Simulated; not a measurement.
**Scatterers in a linear Cs chain**

Which defect blocks the current most, and in which spin?

Method: DFT PBE, plane waves, PAW; relaxation of a chain's period, in the first sound run; inputs show where later runs differ.

## (1) Set-up

The cell holds 1 atom: 1 Cs. Its edges and angles: a = 7.500 Å, b = 7.500 Å, c = 4.538 Å, α = 90.0°, β = 90.0°, γ = 90.0°. Vacuum lies along a and b. The structure's axis is c.

## (2) Relaxation of atoms and period

Band widths follow the bond lengths, so the chain is relaxed first. The atoms and the third cell vector are free; the box across stays fixed as vacuum. Moments are seeded so that a magnetic state can form if it lies lower. A Fermi-Dirac smearing is set since the result may be a metal. The pressure printed is a third of the stress's trace over the whole box, vacuum included; only the stress along the axis is relaxed.

Contents of input.yaml:

```yaml
crystal:
  lattice:
    - [7.5, 0.0, 0.0]
    - [0.0, 7.5, 0.0]
    - [0.0, 0.0, 4.5384]
  atoms:
    - { symbol: Cs, position: [0.5, 0.5, 0.0], spin: 0.5 }
magnetization:
  spin_polarized: true
kpoints:
  mp_grid: { grid: [1, 1, 18] }
scf:
  occupations: { method: fermi_dirac, width: 0.05 }
hamiltonian:
  xc: pbe
relax:
  cell: { fix: [a, b, alpha, beta, gamma] }
  max_steps: 60
```

Run with:

```bash
> dft run input.yaml --threads 4 --pin off --max-ram 8192MiB --backend cpu --events-out ev --progress --plain --runs-dir out
```

Numbers of over 12 decimals in the logs are rounded to 6 here.

The program printed:

```text
Engine: dft, aarch64-unknown-linux-gnu
Pseudopotentials: kind: paw
Pseudopotential: Cs, paw, valence charge 9, recommended cutoff 420 eV (normal), Cs.paw
Functional definition: PBE
  parameter kappa = 0.804
  parameter beta = 0.066725
  exchange = pbe_x(kappa = kappa, mu = beta*pi^2/3)
  correlation = pbe_c(beta = beta)
Crystal: 1 atoms, lattice volume = 255.285 Å³
Basis set: ecut = 420 eV, 5023 PW (Γ), exchange–correlation on 108×108×64 points (8 copies of the dense FFT grid, shifted against one another)
Bands: 9, of which v1, the nominal top of the filled ones, is band 5 counted from 1 (4 counted from 0)
Symmetry: 16 space group operations
Space group: P4/mmm (ITA 123), of the structure as read, at distance tolerance 6.3e-5 Å
Magnetic group: BNS 123.339 (UNI 999), of the structure as read, at distance tolerance 6.3e-5 Å
k-points: 10 of 18
Non-local potential: Cs, projectors of the file, l = 0: 3, l = 1: 2, l = 2: 2, l = 3: 2
PAW form: soft (Blöchl's): semilocal exchange-correlation on the pseudo side does not see the compensation charge
PAW one-centre angular grid: Cs, 194 points (default); XC on 64 Gauss nodes
Initial density: superposition of atomic densities (neutral atoms: chi_scale 0, normalization atom)
Starting moments: Σ|m| = 0.5 μB on 1 of 1 site
Initial wavefunctions: pseudopotential atomic-orbital guess
Functional: x = pbe(κ = 0.804, μ = 0.219515), c = pbe(β = 0.066725)
iter 1 solved again at ethr=4.65e-4 eV; its pass at ethr=3.10e-3 eV (dr2=4.18e-2 eV) is discarded
SCF iter   1: F=—  HF=-5670.713417 eV  |F-HF|=—  |Δ(HF+E_count)|=         —  Δρ=4.66e-3 (↑4.66e-3 ↓3.13e-3)  dr2=4.12e-2  dr2_m=3.50e-2  M=0.020 μB ∫|m|=0.025 μB  β_m=0.30  ethr=4.65e-4  ⟨swp⟩=1.0  Hψ=1827  notcnv=0
preconditioner: auto → none  [insulator: Δε(μ)=0.186 eV  Ē_g=2.269 eV  σ=0.050 eV  W_gap=0.73  n_scr=10 (ndim 8)  ℏωp=2.3 eV  f_vac=0.246  D(μ)=0.71/eV (n_scr^D=0)  ε∞_Penn≈2.0]
SCF iter   2: F=—  HF=-5670.726497 eV  |F-HF|=—  |Δ(HF+E_count)|=   1.31e-2  Δρ=3.14e-3 (↑3.14e-3 ↓2.41e-3)  dr2=1.55e-2  dr2_m=1.77e-2  M=0.014 μB ∫|m|=0.017 μB  β_m=0.30  ethr=4.58e-4  ⟨swp⟩=2.6  Hψ=288  notcnv=0
SCF iter   3: F=—  HF=-5670.738698 eV  |F-HF|=—  |Δ(HF+E_count)|=   1.22e-2  Δρ=2.10e-3 (↑1.80e-3 ↓2.10e-3)  dr2=1.64e-3  dr2_m=8.79e-3  M=0.009 μB ∫|m|=0.012 μB  β_m=0.30  ethr=1.72e-4  ⟨swp⟩=3.2  Hψ=388  notcnv=0
SCF iter   4: F=—  HF=-5670.743893 eV  |F-HF|=—  |Δ(HF+E_count)|=   5.20e-3  Δρ=1.47e-3 (↑1.47e-3 ↓1.28e-3)  dr2=2.95e-4  dr2_m=4.41e-3  M=0.007 μB ∫|m|=0.009 μB  β_m=0.30  ethr=1.83e-5  ⟨swp⟩=2.0  Hψ=285  notcnv=0
SCF iter   5: F=—  HF=-5670.745882 eV  |F-HF|=—  |Δ(HF+E_count)|=   1.99e-3  Δρ=9.75e-4 (↑9.75e-4 ↓9.72e-4)  dr2=1.74e-5  dr2_m=2.21e-3  M=0.005 μB ∫|m|=0.007 μB  β_m=0.30  ethr=3.28e-6  ⟨swp⟩=2.0  Hψ=266  notcnv=0
SCF iter   6: F=—  HF=-5670.746920 eV  |F-HF|=—  |Δ(HF+E_count)|=   1.04e-3  Δρ=6.93e-4 (↑6.93e-4 ↓6.87e-4)  dr2=3.07e-6  dr2_m=1.11e-3  M=0.004 μB ∫|m|=0.005 μB  β_m=0.30  ethr=1.93e-7  ⟨swp⟩=2.1  Hψ=267  notcnv=0
Mixer restart at iter 6: flushing history
spin-set hold released at iteration 6 (site moments contracting): the magnetisation degrees of freedom join the quasi-Newton model from the next iteration; the mixer history was flushed
SCF iter   7: F=—  HF=-5670.747456 eV  |F-HF|=—  |Δ(HF+E_count)|=   5.36e-4  Δρ=4.90e-4 (↑4.90e-4 ↓4.88e-4)  dr2=1.45e-6  dr2_m=5.60e-4  M=0.003 μB ∫|m|=0.004 μB  β_m=0.65  ethr=3.42e-8  ⟨swp⟩=2.0  Hψ=274  notcnv=0
SCF iter   8: F=—  HF=-5670.748001 eV  |F-HF|=—  |Δ(HF+E_count)|=   5.45e-4  Δρ=5.77e-6 (↑5.77e-6 ↓5.66e-6)  dr2=1.34e-8  dr2_m=7.46e-8  M=0.000 μB ∫|m|=0.001 μB  β_m=0.71  ethr=1.62e-8  ⟨swp⟩=3.1  Hψ=341  notcnv=0
SCF iter   9: F=—  HF=-5670.747937 eV  |F-HF|=—  |Δ(HF+E_count)|=   6.36e-5  Δρ=2.75e-6 (↑2.18e-6 ↓2.75e-6)  dr2=1.41e-8  dr2_m=1.39e-8  M=0.000 μB ∫|m|=0.000 μB  β_m=0.86  ethr=1.49e-10  ⟨swp⟩=4.5  Hψ=535  notcnv=0
SCF iter  10: F=—  HF=-5670.747937 eV  |F-HF|=—  |Δ(HF+E_count)|=   2.36e-7  Δρ=1.10e-6 (↑1.10e-6 ↓9.10e-7)  dr2=1.10e-9  dr2_m=2.29e-9  M=0.000 μB ∫|m|=0.000 μB  β_m=0.89  ethr=1.49e-10  ⟨swp⟩=4.2  Hψ=502  notcnv=0
SCF iter  11: F=—  HF=-5670.747937 eV  |F-HF|=—  |Δ(HF+E_count)|=   6.50e-8  Δρ=4.04e-7 (↑4.04e-7 ↓3.58e-7)  dr2=1.09e-10  dr2_m=3.30e-10  M=-0.000 μB ∫|m|=0.000 μB  β_m=0.95  ethr=1.23e-11  ⟨swp⟩=3.5  Hψ=444  notcnv=0
SCF iter  12: F=—  HF=-5670.747937 eV  |F-HF|=—  |Δ(HF+E_count)|=   1.15e-8  Δρ=1.55e-7 (↑1.55e-7 ↓1.54e-7)  dr2=3.33e-11  dr2_m=5.17e-11  M=-0.000 μB ∫|m|=0.000 μB  β_m=0.97  ethr=1.21e-12  ⟨swp⟩=3.5  Hψ=410  notcnv=0
SCF iter  13: F=-5670.747937 eV  HF=-5670.747937 eV  |F-HF|=4.46e-11  |Δ(HF+E_count)|=   2.44e-9  Δρ=2.36e-8 (↑2.36e-8 ↓1.55e-8)  dr2=1.39e-12  dr2_m=7.06e-13  M=-0.000 μB ∫|m|=0.000 μB  ethr=1.00e-12  ⟨swp⟩=3.1  Hψ=381  notcnv=0
WARN: the starting moments were not kept: the SCF closed with an absolute magnetisation of 6.0e-6 μB, where they sum to 0.5 μB in size (1 site). That is at most 0.1 of that sum. Measured as dr2_m measures the in/out step, that magnetisation stands 6.7e-13 eV from none, at or under the dr2_threshold of 1.0e-7 eV: it is no larger than a step whose dr2_m would equal this threshold. The system may hold no moment; this SC [...]
SCF 1 converged in 13 iterations: F = -5670.747937 eV  dr2 = 1.39e-12
  greatest PAW one-centre occupation: 0.931 electrons in one spin orbital (limit 2), on the Cs atom at site 0 (counted from 0), in its partial waves of l = 0
relax step   1: F+E_penalty+E_count = -5670.74793729 eV  Δ(F+E_penalty+E_count) = +0.000e0 eV  max|allowed force component| = 0.000e0 eV/Å  Δτ_max = 0.0000 Å  P = -0.240 GPa  Ω = 255.285 Å³  fix = [a, b, alpha, beta, gamma]  reactions: a -0.531, b -0.531 GPa  (13 SCF iters, dr2 threshold 1.00e-7 eV, accepted)
Crystal: 1 atoms, lattice volume = 256.510 Å³
Basis set: ecut = 420 eV, 5039 PW (Γ), exchange–correlation on 108×108×64 points (8 copies of the dense FFT grid, shifted against one another)
Initial density: handed on by an earlier stage of this run
Starting moments: Σ|m| = 0.5 μB on 1 of 1 site; this step starts from the density that it was given
Initial wavefunctions: those handed on with the density
iter 1 solved again at ethr=4.85e-7 eV; its pass at ethr=3.10e-3 eV (dr2=4.37e-5 eV) is discarded
SCF iter   1: F=—  HF=-5670.750466 eV  |F-HF|=—  |Δ(HF+E_count)|=         —  Δρ=2.42e-5 (↑2.42e-5 ↓1.60e-5)  dr2=2.67e-6  dr2_m=8.24e-7  M=-0.000 μB ∫|m|=0.000 μB  β_m=0.30  ethr=4.85e-7  ⟨swp⟩=3.1  Hψ=1810  notcnv=0
[...]
iter 7 did not close the SCF: its close was put off for a magnetic moment that had not settled (scf_convergence_deferred on its scf_iter line)
SCF iter   7: F=-5670.767296 eV  HF=-5670.767296 eV  |F-HF|=8.70e-10  |Δ(HF+E_count)|=   1.23e-8  Δρ=1.20e-7 (↑1.18e-7 ↓1.20e-7)  dr2=7.21e-12  dr2_m=3.38e-11  M=0.000 μB ∫|m|=0.000 μB  β_m=0.97  ethr=1.00e-12  ⟨swp⟩=1.0  Hψ=583  notcnv=0
SCF iter   8: F=-5670.767296 eV  HF=-5670.767296 eV  |F-HF|=4.82e-11  |Δ(HF+E_count)|=   1.68e-9  Δρ=2.36e-8 (↑2.35e-8 ↓2.36e-8)  dr2=1.58e-12  dr2_m=1.11e-12  M=0.000 μB ∫|m|=0.000 μB  ethr=1.00e-12  ⟨swp⟩=1.0  Hψ=544  notcnv=0
the starting moments were not kept: the SCF closed with an absolute magnetisation of 8.5e-6 μB, where they sum to 0.5 μB in size (1 site). That is at most 0.1 of that sum. Measured as dr2_m measures the in/out step, that magnetisation stands 1.3e-12 eV from none, at or under the dr2_threshold of 1.0e-7 eV: it is no larger than a step whose dr2_m would equal this threshold.
SCF 3 converged in 8 iterations: F = -5670.767296 eV  dr2 = 1.58e-12
  greatest PAW one-centre occupation: 0.930 electrons in one spin orbital (limit 2), on the Cs atom at site 0 (counted from 0), in its partial waves of l = 0
relax step   3: F+E_penalty+E_count = -5670.76729602 eV  Δ(F+E_penalty+E_count) = -1.683e-2 eV  max|allowed force component| = 0.000e0 eV/Å  Δτ_max = 0.0000 Å  P = -0.289 GPa  Ω = 268.955 Å³  energy of the carried Pulay correction = -7.156e-6 eV  fix = [a, b, alpha, beta, gamma]  reactions: a -0.496, b -0.496 GPa  (8 SCF iters, dr2 threshold 1.00e-7 eV, accepted)
[...]
relax step   4: F+E_penalty+E_count = -5670.77091672 eV  Δ(F+E_penalty+E_count) = -3.621e-3 eV  max|allowed force component| = 0.000e0 eV/Å  Δτ_max = 0.0000 Å  P = -0.310 GPa  Ω = 276.788 Å³  energy of the carried Pulay correction = -1.107e-5 eV  fix = [a, b, alpha, beta, gamma]  reactions: a -0.479, b -0.479 GPa  (7 SCF iters, dr2 threshold 3.82e-8 eV, accepted)
[...]
relax step   5: F+E_penalty+E_count = -5670.77113416 eV  Δ(F+E_penalty+E_count) = -2.174e-4 eV  max|allowed force component| = 0.000e0 eV/Å  Δτ_max = 0.0000 Å  P = -0.315 GPa  Ω = 279.059 Å³  energy of the carried Pulay correction = -1.218e-5 eV  fix = [a, b, alpha, beta, gamma]  reactions: a -0.474, b -0.474 GPa  (6 SCF iters, accepted)
Basis set: ecut = 420 eV, 5465 PW (Γ), exchange–correlation on 108×108×72 points (8 copies of the dense FFT grid, shifted against one another)
Initial wavefunctions: pseudopotential atomic-orbital guess (no wavefunctions were taken with the density)
iter 1 solved again at ethr=5.65e-7 eV; its pass at ethr=3.10e-3 eV (dr2=5.09e-5 eV) is discarded
SCF iter   1: F=—  HF=-5670.771247 eV  |F-HF|=—  |Δ(HF+E_count)|=         —  Δρ=6.21e-6 (↑6.21e-6 ↓6.21e-6)  dr2=5.02e-8  dr2_m=1.07e-12  M=0.000 μB ∫|m|=0.000 μB  β_m=0.30  ethr=5.65e-7  ⟨swp⟩=4.1  Hψ=2154  notcnv=0
eigensolver tolerance schedule: the retry pair's looser diagonalisation over-reported the residual by 1011.87 of it (diagonalisation noise at 0.23 of the residual, at the tolerance the schedule requests for it); recorded, not acted on — ethr = c·dr2/N_el stays at c = 1.0e-1
preconditioner: auto → Resta (q_TF=auto, 1.539 Å⁻¹)  ε∞=2.0  [insulator: Δε(μ)=0.209 eV  Ē_g=2.215 eV  σ=0.050 eV  W_gap=0.78  n_scr=18 (ndim 8)  ℏωp=2.2 eV  f_vac=0.108  D(μ)=0.89/eV (n_scr^D=0)  ε∞_Penn≈2.0]
spin=Collinear: Resta preconditioning applied to the charge; magnetization (m = ρ↑ − ρ↓) channel mixes plain (no charge-response kernel on spin).
SCF iter   2: F=—  HF=-5670.771212 eV  |F-HF|=—  |Δ(HF+E_count)|=   3.53e-5  Δρ=4.44e-6 (↑4.44e-6 ↓4.43e-6)  dr2=2.50e-8  dr2_m=7.44e-13  M=0.000 μB ∫|m|=0.000 μB  β_m=0.65  ethr=5.58e-10  ⟨swp⟩=2.6  Hψ=270  notcnv=0
SCF iter   3: F=—  HF=-5670.771213 eV  |F-HF|=—  |Δ(HF+E_count)|=   6.35e-7  Δρ=2.35e-7 (↑2.35e-7 ↓2.34e-7)  dr2=3.18e-10  dr2_m=1.18e-13  M=0.000 μB ∫|m|=0.000 μB  β_m=0.58  ethr=2.78e-10  ⟨swp⟩=2.4  Hψ=274  notcnv=0
SCF iter   4: F=—  HF=-5670.771213 eV  |F-HF|=—  |Δ(HF+E_count)|=   1.07e-8  Δρ=1.07e-7 (↑1.07e-7 ↓1.07e-7)  dr2=5.83e-11  dr2_m=6.72e-14  M=0.000 μB ∫|m|=0.000 μB  β_m=0.79  ethr=3.54e-12  ⟨swp⟩=2.5  Hψ=273  notcnv=0
SCF iter   5: F=-5670.771213 eV  HF=-5670.771213 eV  |F-HF|=2.73e-12  |Δ(HF+E_count)|=  3.55e-11  Δρ=1.51e-8 (↑1.38e-8 ↓1.51e-8)  dr2=3.61e-12  dr2_m=1.25e-14  M=0.000 μB ∫|m|=0.000 μB  ethr=1.00e-12  ⟨swp⟩=4.0  Hψ=780  notcnv=0
the starting moments were not kept: the SCF closed with an absolute magnetisation of 8.8e-7 μB, where they sum to 0.5 μB in size (1 site). That is at most 0.1 of that sum. Measured as dr2_m measures the in/out step, that magnetisation stands 1.4e-14 eV from none, at or under the dr2_threshold of 1.0e-11 eV: it is no larger than a step whose dr2_m would equal this threshold.
SCF 6 converged in 5 iterations: F = -5670.771213 eV  dr2 = 3.61e-12
relax step   6: F+E_penalty+E_count = -5670.77121279 eV  Δ(F+E_penalty+E_count) = -7.862e-5 eV  max|allowed force component| = 0.000e0 eV/Å  Δτ_max = 0.0000 Å  P = -0.314 GPa  Ω = 279.059 Å³  fix = [a, b, alpha, beta, gamma]  reactions: a -0.474, b -0.474 GPa  stress off target by 5.01e-3 GPa on what of the cell is left free  SCF on the basis re-selected at this cell (its energy is not comparable with the rows above)  (5 SCF iters)
basis re-selected at this cell: Δ(F+E_penalty+E_count) = -7.862e-5 eV, ΔP = +0.001 GPa vs the last step (what re-selecting the basis moved, of the pressure what is left beyond the Pulay correction that the steps carried, after the strain that the cell walked since its last selection, with what the two solves' SCF thresholds leave and, on support functions, any second-order correction that the steps lacked; it is no measure of the basis error at this ecutwfc). The dense FFT grid was sized anew with the basis: this SCF ran on 54×54×36 points, the steps before it on 54×54×32, so part of this shift can come from that change (see relax.cell in the input reference). [rest of the remark cut]
SCF converged after 5 iterations
Magnetization: 0.0000 μB (4.5000 up, 4.5000 down)
Absolute magnetization: 0.0000 μB (∫|ρ↑−ρ↓|, with the PAW one-centre terms)
Spin contamination: 0.0000 ħ² per cell (⟨S²⟩ above its minimum at these occupations)
Per-site moments (μB) at R_I (Å): [(-1.1278028298589792e-7, 2.046435)]
Free energy (F): -5670.771213 eV
Harris-Foulkes:  -5670.771213 eV  (|F-HF|=2.73e-12)
Internal energy: -5670.763119 eV  (E = F + TS)
E sigma→0 (E₀):  -5670.767166 eV
Entropy (-TS):   -0.008094 eV (-8.094 meV/atom)
Fermi energy:    -0.715975 eV
--- Per-component energies (eV) ---
  E_band       = -120.080069
  E_kinetic    = 139.498342
  E_local      = -581.498155  (includes V_loc(G=0)·N_el)
  E_nonlocal   = 30.195258
  E_hartree    = 218.015987
  E_xc         = -172.078754
  E_vxc        = -123.487547  (∫ρ·V_xc dr)
  E_paw        = -5066.749198  (= ΣΔE_a)
  E_vpaw       = -20.819970  (= ΣTr[D̂ρ^β])
  E_aug_tail   = -0.000001  (compensation charges beyond the density's cutoff)
  E_ewald      = -238.146599
  E_smearing   = -0.008094  (= −TS)
  E_closure    = 0.000000  (closes the sum)
  Σ components = -5670.771213   (vs F -5670.771213, Δ=0.00e0)
--- Forces (eV/Å), atoms counted from 1 ---
  atom   1  Cs     0.00000000     0.00000000     0.00000000
  max |Σ_I F_I| component: 1.26e-29 eV/Å
--- Stress (GPa, compression-positive) ---
       -0.473733       0.000000       0.000000
        0.000000      -0.473733       0.000000
        0.000000       0.000000       0.005011
  P = ⅓ Tr σ = -0.3142 GPa (-3.142 kbar)
--- Relaxed structure (5 steps of the walk, 5 accepted, 1 SCFs on fresh bases) ---
  F+E_penalty+E_count = -5670.77121279 eV   max|allowed force component| = 0.000e0 eV/Å   (the final SCF, on the basis selected at the relaxed cell)
  cell:  # Å, volume = 279.0593 Å³
    - [7.5, 0.0, 0.0]
    - [0.0, 7.5, 0.0]
    - [0.0, 0.0, 4.961053]
  atoms:
    - { symbol: Cs, position: [0.5, 0.5, 0.0] }
```

The job ended after 5.5 s (4 threads of Arm Neoverse V2, shared host; peak memory 0.48 GiB; 20 s of CPU time).

Step by step:

| step | energy less that of the first step (eV) | largest force component (eV/Å) | pressure (GPa) | volume (Å³) |
| --- | --- | --- | --- | --- |
| 1 | 0.0000 | 0.0000 | -0.24 | 255.28 |
| 2 | -0.0025 | 0.0000 | -0.25 | 256.51 |
| 3 | -0.0194 | 0.0000 | -0.29 | 268.96 |
| 4 | -0.0230 | 0.0000 | -0.31 | 276.79 |
| 5 | -0.0232 | 0.0000 | -0.31 | 279.06 |
| 6* | -0.0233 | 0.0000 | -0.31 | 279.06 |

Relaxation steps marked * repeat the geometry before them on a plane-wave basis chosen anew for their cell, so energy and pressure can jump there.

| cell as run | before | after | change |
| --- | --- | --- | --- |
| c (Å) | 4.538 | 4.961 | +9.3 % |

Final coordinates:

```cif
data_structure
_symmetry_space_group_name_H-M 'P 1'
_symmetry_Int_Tables_number 1
_cell_length_a 7.5000
_cell_length_b 7.5000
_cell_length_c 4.9611
_cell_angle_alpha 90.000
_cell_angle_beta 90.000
_cell_angle_gamma 90.000
_cell_volume 279.06
loop_
_atom_site_label
_atom_site_type_symbol
_atom_site_fract_x
_atom_site_fract_y
_atom_site_fract_z
_atom_site_occupancy
Cs1 Cs 0.50000 0.50000 0.00000 1
```

Numbers from this step:

```
energy at zero smearing    : -5670.7672 eV
cell length along the wire : 4.961 Å
```

The cell's length comes to 4.961 Å with no moment.

## (3) The wire at its relaxed period

This step: DFT PBE, plane waves, PAW; channels and complex bands of a perfect chain.

At the relaxed period the Bloch states of the perfect chain are found at each energy: those that move forward count the open channels, and those that decay describe how a disturbance dies away inside the wire itself. An energy step of 0.035 eV is under the 0.039 eV that the program asks for its thermal average at 300 K.

Contents of input.yaml:

```yaml
crystal:
  lattice:
    - [7.5, 0.0, 0.0]
    - [0.0, 7.5, 0.0]
    - [0.0, 0.0, 4.9610534131]
  atoms:
    - { symbol: Cs, position: [0.5, 0.5, 0.0] }
kpoints:
  mp_grid: { grid: [1, 1, 17] }
scf:
  occupations: { method: fermi_dirac, width: 0.05 }
hamiltonian:
  xc: pbe
output:
  transmission:
    e_range: [-2, 2]
    de: 0.035
    kmesh: [1, 1]
    reduced_basis: true
    leads: [[0, 0]]
```

The program printed:

```text
[...]
Crystal: 1 atoms, lattice volume = 279.059 Å³
Basis set: ecut = 420 eV, 5465 PW (Γ)
Bands: 9, of which v1, the nominal top of the filled ones, is band 5 counted from 1 (4 counted from 0)
Symmetry: 16 space group operations
[...]
k-points: 9 of 17
[...]
SCF iter   1: F=—  HF=-5670.765877 eV  |F-HF|=—  |Δ(HF+E_count)|=         —  Δρ=1.33e-3  dr2=4.04e-2  ethr=1.77e-3  ⟨swp⟩=6.2  Hψ=681  notcnv=0
[...]
SCF iter   6: F=-5670.771094 eV  HF=-5670.771094 eV  |F-HF|=1.19e-8  |Δ(HF+E_count)|=   8.45e-8  Δρ=1.19e-6  dr2=8.83e-9  ethr=1.11e-9  ⟨swp⟩=4.7  Hψ=370  notcnv=0
SCF 1 converged in 6 iterations: F = -5670.771094 eV  dr2 = 8.83e-9
[...]
transmission: 7 of 42 steps passed
transmission: 14 of 42 steps passed
[...]
transmission: 42 of 42 steps passed
SCF converged after 6 iterations
Free energy (F): -5670.771094 eV
[...]
Internal energy: -5670.762212 eV  (E = F + TS)
E sigma→0 (E₀):  -5670.766653 eV
Entropy (-TS):   -0.008882 eV (-8.882 meV/atom)
Fermi energy:    -0.725202 eV
[...]
--- Band table (eV; the first three rows and the last of 9) ---
[...]
--- Transmission ---
  basis      : 497 plane waves across, 7 finite elements along
  points     : 1, standing for a mesh of 1 x 1
  filling    : by the input's occupations and mesh, since the crystals that have channels conduct as metals do. If one of these is a semiconductor, that mesh has misplaced its level
  energies   : 115 from -2.000000 to 1.990000 eV about the Fermi level, 0.035000 eV apart; the leads are filled to 0.000000 eV, and channels, transmission and decay are at -0.005000 eV
  crystal 0  : Cs1, at the sites [0, 0], period 4.9611 Å: whole cells are its period
    offset         : up to 0.0000 Å between an atom of the period and one for which it stands
    filled         : 4.8 meV under the level at which it is neutral
    channels       : 1.000000e0 a spin
    conductance    : 1.3774e14 S/m² at 300 K; may be off by some 0.0 % by where its bands' edges are placed, 0.0 % from the distance to neutral
```

The job ended after 11 s (4 threads; peak memory 0.52 GiB).

Numbers from this step:

| Property | Result |
| --- | --- |
| energy at zero smearing | -5670.7667 eV |
| channels at the energy nearest the Fermi level, one spin | 1 |
| conductance of the lead as this run defines it | 1.0000 G₀ |
| band gap | 0 eV |

Table of open channels of the lead, one spin by energy, zero at the Fermi level:

| energy (eV) | open channels of the lead, one spin |
| --- | --- |
| -0.600 | 0 |
| -0.390 | 1 |
| -0.215 | 1 |
| -0.005 | 1 |
| 0.205 | 1 |
| 0.415 | 1 |
| 0.590 | 1 |
| 0.800 | 1 |
| 1.010 | 1 |
| 1.185 | 0 |
| 1.395 | 1 |
| 1.605 | 2 |
| 1.815 | 3 |

The slowest values at each energy, most degenerate partners merged, listed up to 1.5 1/Å. The Im kz of the slowest decaying states by energy, zero at the Fermi level:

| energy (eV) | decay 1 (Å⁻¹) | decay 2 (Å⁻¹) | decay 3 (Å⁻¹) | decay 4 (Å⁻¹) |
| --- | --- | --- | --- | --- |
| -2.000 | 0.463 | 0.806 | 0.844 | 1.01 |
| -1.790 | 0.436 | 0.775 | 0.826 | 0.980 |
| -1.615 | 0.411 | 0.748 | 0.810 | 0.955 |
| -1.405 | 0.376 | 0.715 | 0.790 | 0.925 |
| -1.195 | 0.335 | 0.682 | 0.769 | 0.894 |
| -0.985 | 0.285 | 0.649 | 0.747 | 0.861 |
| -0.810 | 0.230 | 0.620 | 0.728 | 0.833 |
| -0.600 | 0.131 | 0.586 | 0.704 | 0.798 |
| -0.390 | 0.551 | 0.678 | 0.761 | 0.997 |
| -0.215 | 0.522 | 0.656 | 0.728 | 0.971 |
| -0.005 | 0.486 | 0.628 | 0.687 | 0.940 |
| 0.205 | 0.448 | 0.597 | 0.643 | 0.907 |
| 0.415 | 0.409 | 0.564 | 0.596 | 0.872 |
| 0.590 | 0.374 | 0.534 | 0.553 | 0.842 |
| 0.800 | 0.329 | 0.495 | 0.496 | 0.804 |
| 1.010 | 0.277 | 0.430 | 0.451 | 0.764 |
| 1.185 | 0.0231 | 0.224 | 0.366 | 0.409 |
| 1.395 | 0.135 | 0.267 | 0.349 | 0.683 |
| 1.605 | 0.0829 | 0.271 | 0.632 | 0.704 |
| 1.815 | 0.147 | 0.576 | 0.660 | 0.770 |

By hand: the program gives 1.3774 × 10^14 S/m² over the cell's cross-section of 56.25 Å² = 5.625 × 10^-19 m², so one cell conducts 7.748 × 10^-5 S. Divided by G0 = 2e²/h = 7.748 × 10^-5 S this is 1.000 G0, a resistance of 12.9 kΩ.

At the computed energy nearest the Fermi level there are 1 channel a spin, and the thermal average gives 1.000 G₀.

(Continued in part 2 of 4.)

[Logs are printed without paths, hosts, clocks, repeated set-up lines and the standing remarks that a program may print on its own settings, such as how far it seeks lower states.]

[Hosts, paths, dates, database ids (printed as entryN), source tags and the programs' standing remarks are cut or masked in the printed files.]
